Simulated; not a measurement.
# Gaps and forces of random alloy of the polar orthorhombic (Pca2_1) HfO2 with Si on Hf sites line, x = 0.0312 (96 atoms) up the ladder of functionals, part 2 of 2

Wanted: a ladder of functionals for random alloy of the polar orthorhombic (Pca2_1) HfO2 with Si on Hf sites line, x = 0.0312 (96 atoms) at one geometry.

Kohn-Sham DFT, PBE, PAW (set soft_2), plane waves.

The cell: 31 Hf, 64 O and 1 Si. The host structure and its lattice constant were typed by rule, without a check against the phase diagram. Sampling is at Γ alone, for a cell whose shortest periodic width is 10 Å. The levels lack spin–orbit coupling.

So far. Step 6 (Functional PBEsol): Forces differ from the reference by 36 meV/Å r.m.s., 6.3 % of their size; the pressure by -7.7 GPa and the gap by -0.024 eV. Step 7 (Another try, on a changed input): The change made on purpose: support_functions.accuracy = "medium" and support_functions.spacing = 0.6.

## 9. What the reference run shows (continued)

Valence density in the ac plane at fractional y = 0.865, with atoms of Hf and Si within 0.2 Å of it. It is the smooth field of the valence electrons, not physical close to the nuclei.

Values in e/Å³, 13 rows by 16 columns, each cell a mean:
```
 3  0  0  0  0  0  0  0  0  0  0  0  0  0  1  5
14  1  0  0  0  0  0  0  0  0  0  0  0  0  2 20
 2  0  0  0  0  0  0  0  0  0  0  0  0  0  0  3
 0  0  0  1  2  1  0  0  0  0  0  1  2  1  0  0
 0  0  0  8 22  5  0  0  0  0  0  7 23  4  0  0
 0  0  0  3  8  2  0  0  0  0  0  3  8  2  0  0
 1  0  0  0  0  0  0  1  1  0  0  0  0  0  0  1
11  1  0  0  0  0  2 16 10  1  0  0  0  0  1 14
 9  1  0  0  0  0  1 12  8  0  0  0  0  0  1 11
 0  0  0  0  0  0  0  0  0  0  0  0  0  0  0  0
 0  0  0  4 11  2  0  0  0  0  0  3 10  2  0  0
 0  0  0  7 20  4  0  0  0  0  0  6 21  5  0  0
 0  0  0  0  1  0  0  0  0  0  0  0  1  0  0  0
```
Columns run along a (10.5 Å), rows up along c (10.1 Å). Atoms in or near the plane, at fractional coordinates: Hf at (0.48, 0.38), Hf at (0.27, 0.13), Si at (0.49, 0.88), Hf at (0.27, 0.63), Hf at (0.98, 0.38), Hf at (0.77, 0.13), Hf at (0.98, 0.88), Hf at (0.77, 0.63).

Mean Löwdin charges: Hf +1.44, O -0.67, Si +1.38 e.

## 10. Distances and neighbours

These statistics describe the geometry on which the runs were made.

Density 10.2 g/cm³, 11.19 Å³ an atom.

g(r), total and by pair (bins of 0.2 Å):

| r (Å) | total | O-O | O-Hf | O-Si | Hf-Hf | Hf-Si | Si-Si |
| --- | --- | --- | --- | --- | --- | --- | --- |
| 1.90 | 0.12 | 0.00 | 0.22 | 1.72 | 0.00 | 0.00 | 0.00 |
| 2.10 | 3.15 | 0.00 | 7.12 | 5.92 | 0.00 | 0.00 | 0.00 |
| 2.30 | 1.24 | 0.00 | 2.79 | 2.53 | 0.00 | 0.00 | 0.00 |
| 2.50 | 0.91 | 2.04 | 0.00 | 0.00 | 0.00 | 0.00 | 0.00 |
| 2.70 | 1.42 | 3.20 | 0.00 | 0.00 | 0.00 | 0.00 | 0.00 |
| 2.90 | 0.76 | 1.72 | 0.00 | 0.00 | 0.00 | 0.00 | 0.00 |
| 3.10 | 0.59 | 0.79 | 0.54 | 0.67 | 0.00 | 0.00 | 0.00 |
| 3.30 | 0.39 | 0.62 | 0.12 | 0.00 | 0.55 | 0.00 | 0.00 |
| 3.50 | 1.54 | 1.09 | 0.88 | 0.54 | 6.01 | 6.82 | 0.00 |
| 3.70 | 0.97 | 0.63 | 0.62 | 0.98 | 3.67 | 4.00 | 0.00 |
| 3.90 | 1.03 | 1.30 | 0.53 | 0.42 | 2.00 | 1.81 | 0.00 |
| 4.10 | 1.17 | 0.50 | 2.12 | 2.00 | 0.00 | 0.00 | 0.00 |
| 4.30 | 1.31 | 1.01 | 1.94 | 2.19 | 0.00 | 0.00 | 0.00 |
| 4.50 | 0.84 | 0.44 | 1.47 | 1.35 | 0.00 | 0.00 | 0.00 |
| 4.70 | 0.90 | 0.89 | 1.12 | 1.20 | 0.00 | 0.00 | 0.00 |
| 4.90 | 0.47 | 0.52 | 0.50 | 0.55 | 0.14 | 0.00 | 0.00 |
| 5.10 | 1.15 | 1.54 | 0.56 | 0.51 | 1.95 | 2.15 | 0.00 |
| 5.30 | 1.35 | 2.06 | 0.72 | 0.94 | 0.97 | 1.00 | 0.00 |
| 5.50 | 0.64 | 0.10 | 1.35 | 1.31 | 0.00 | 0.00 | 0.00 |
| 5.70 | 1.65 | 2.09 | 1.63 | 1.24 | 0.00 | 0.00 | 0.00 |
| 5.90 | 0.47 | 0.63 | 0.37 | 0.59 | 0.22 | 0.00 | 0.00 |
| 6.10 | 1.14 | 1.07 | 0.59 | 0.71 | 3.66 | 3.33 | 0.00 |
| 6.30 | 1.17 | 0.92 | 0.97 | 0.83 | 2.92 | 3.48 | 0.00 |
| 6.50 | 0.87 | 0.87 | 0.93 | 1.10 | 0.58 | 0.97 | 0.00 |
| 6.70 | 0.88 | 0.46 | 1.34 | 1.19 | 0.76 | 0.62 | 0.00 |
| 6.90 | 0.89 | 0.89 | 1.13 | 0.99 | 0.00 | 0.00 | 0.00 |
| 7.10 | 0.87 | 0.89 | 0.81 | 1.07 | 1.04 | 1.08 | 0.00 |
| 7.30 | 1.48 | 1.73 | 1.10 | 1.12 | 2.01 | 2.08 | 0.00 |

Bonds by pair of elements; cutoffs follow the first minimum of g(r), held within bounds set by covalent radii, and pairs that aren't listed don't count as bonded:

| pair A-B | cutoff (Å) | bonds | mean length (Å) | spread (Å) | shortest (Å) | B about A | A about B |
| --- | --- | --- | --- | --- | --- | --- | --- |
| O-Hf | 2.82 | 217 | 2.15 | 0.082 | 1.97 | 3.39 | 7 |
| O-Si | 2.16 | 5 | 2.09 | 0.054 | 1.99 | 0.078 | 5 |

How many atoms have how many bonded neighbours:

| element | mean | 3 | 4 | 5 | 7 |
| --- | --- | --- | --- | --- | --- |
| Hf | 7 | 0 | 0 | 0 | 31 |
| O | 3.47 | 34 | 30 | 0 | 0 |
| Si | 5 | 0 | 0 | 1 | 0 |

First main peaks of g(r), for some of the pairs, lie near 2.75 Å (O-O), 2.14 Å (O-Hf), 2.12 Å (O-Si), 3.48 Å (Hf-Hf) and 3.48 Å (Hf-Si). By these cutoffs all Hf atoms have 7, 53 % of O atoms have 3 and all Si atoms have 5 bonded neighbours.

The surroundings of Si38, the only Si atom, nearest first, numbered as they follow in the input and with coordinates relative to it.

| atom | x | y | z | distance (Å) | bonds | Löwdin charge (e) | Fx | Fy | Fz (eV/Å) |
| --- | --- | --- | --- | --- | --- | --- | --- | --- | --- |
| Si38 | 0.00 | 0.00 | 0.00 | 0.00 | 5 | 1.38 | -1.06 | 1.45 | 0.85 |
| O68 | 0.91 | 1.62 | -0.72 | 1.99 | 3 | -0.67 | -1.51 | -2.50 | 1.03 |
| O42 | -1.70 | 0.97 | -0.74 | 2.09 | 3 | -0.68 | 1.09 | -0.57 | 0.77 |
| O31 | -0.56 | 1.01 | 1.76 | 2.11 | 3 | -0.67 | 0.25 | -1.09 | -1.40 |
| O48 | -1.04 | -1.37 | -1.24 | 2.12 | 4 | -0.66 | 1.01 | 1.00 | 1.00 |
| O83 | 1.36 | -1.03 | 1.32 | 2.16 | 4 | -0.65 | -1.39 | 1.28 | -1.89 |
| O33 | -1.29 | -1.38 | 1.27 | 2.27 | 3 | -0.67 | 0.74 | 0.71 | -0.25 |
| O94 | 1.62 | -1.04 | -1.26 | 2.30 | 3 | -0.66 | -0.96 | 0.39 | 0.57 |
| O53 | 2.05 | 1.63 | 1.77 | 3.16 | 3 | -0.67 | 0.41 | 0.17 | 0.29 |
| Hf39 | -2.30 | -0.04 | -2.52 | 3.41 | 7 | 1.44 | -0.26 | 1.25 | 0.15 |
| Hf27 | -2.30 | 0.00 | 2.55 | 3.44 | 7 | 1.45 | 0.69 | -0.91 | -0.25 |
| Hf85 | 0.26 | -2.35 | -2.51 | 3.45 | 7 | 1.45 | 1.39 | -0.46 | -0.38 |
| Hf88 | 2.59 | -2.37 | 0.01 | 3.51 | 7 | 1.44 | 0.21 | -0.23 | 0.04 |

The column of bonds counts only the pairs O-Hf within 2.82 Å, O-Si within 2.16 Å; other neighbours, such as metal atoms beside each other in a compound, aren't counted, and periodic images can show an atom twice.

## 11. Outcome

| Quantity | Value |
| --- | --- |
| free energy per atom | -5463.3050 eV/atom |
| density | 10.18 g/cm³ |
| pressure | 3.988 GPa |
| r.m.s. force component | 0.5657 eV/Å |
| gap (highest filled to lowest empty level) | 2.568 eV |
| wall time of the 6 DFT runs | 22 min |

In words: In order of size, the gap is 2.48 eV (LDA), 2.54 eV (PBEsol), 2.57 eV (PBE), 3.10 eV (r2SCAN) and 4.05 eV (HSE06). Among the changes of functional, dispersion, potentials or spin set against this reference, functional HSE06 moves the forces most, by 68 meV/Å r.m.s. (12 %). The gap changes by +1.49 eV with HSE06.

The highest filled and lowest empty levels differ by 2.57 eV at Γ alone; the mesh holds the band edges only if they fold onto it, so the gap at this level can be narrower or closed. With the cutoffs above, all Hf atoms have 7, 53 % of O atoms have 3 and all Si atoms have 5 bonded neighbours.

Caveats: The geometry was built by rule, was displaced at random and isn't relaxed at this level: its force components are 0.57 eV/Å r.m.s. The pressure of 4.0 GPa belongs to a cell and atoms that aren't relaxed at this level.

Measured cost of this study's runs, whether or not they are used above (SCF and DOS, Hf31SiO64, 96 atoms, k-mesh 1×1×1), all on 4 threads of Arm Neoverse V1, shared host:

| level | cutoff | wall time |
| --- | --- | --- |
| PBE | 420 eV | 51 s |
| HSE06 | 420 eV | 15 min |
| r2SCAN | 500 eV | 82 s |
| LDA | 420 eV | 45 s |
| PBEsol | 420 eV | 47 s |

[Logs are printed without paths, hosts, clocks, repeated set-up lines and the standing remarks that a program may print on its own settings, such as how far it seeks lower states.]

[Hosts, paths, dates, database ids (printed as entryN), source tags and the programs' standing remarks are cut or masked in the printed files.]
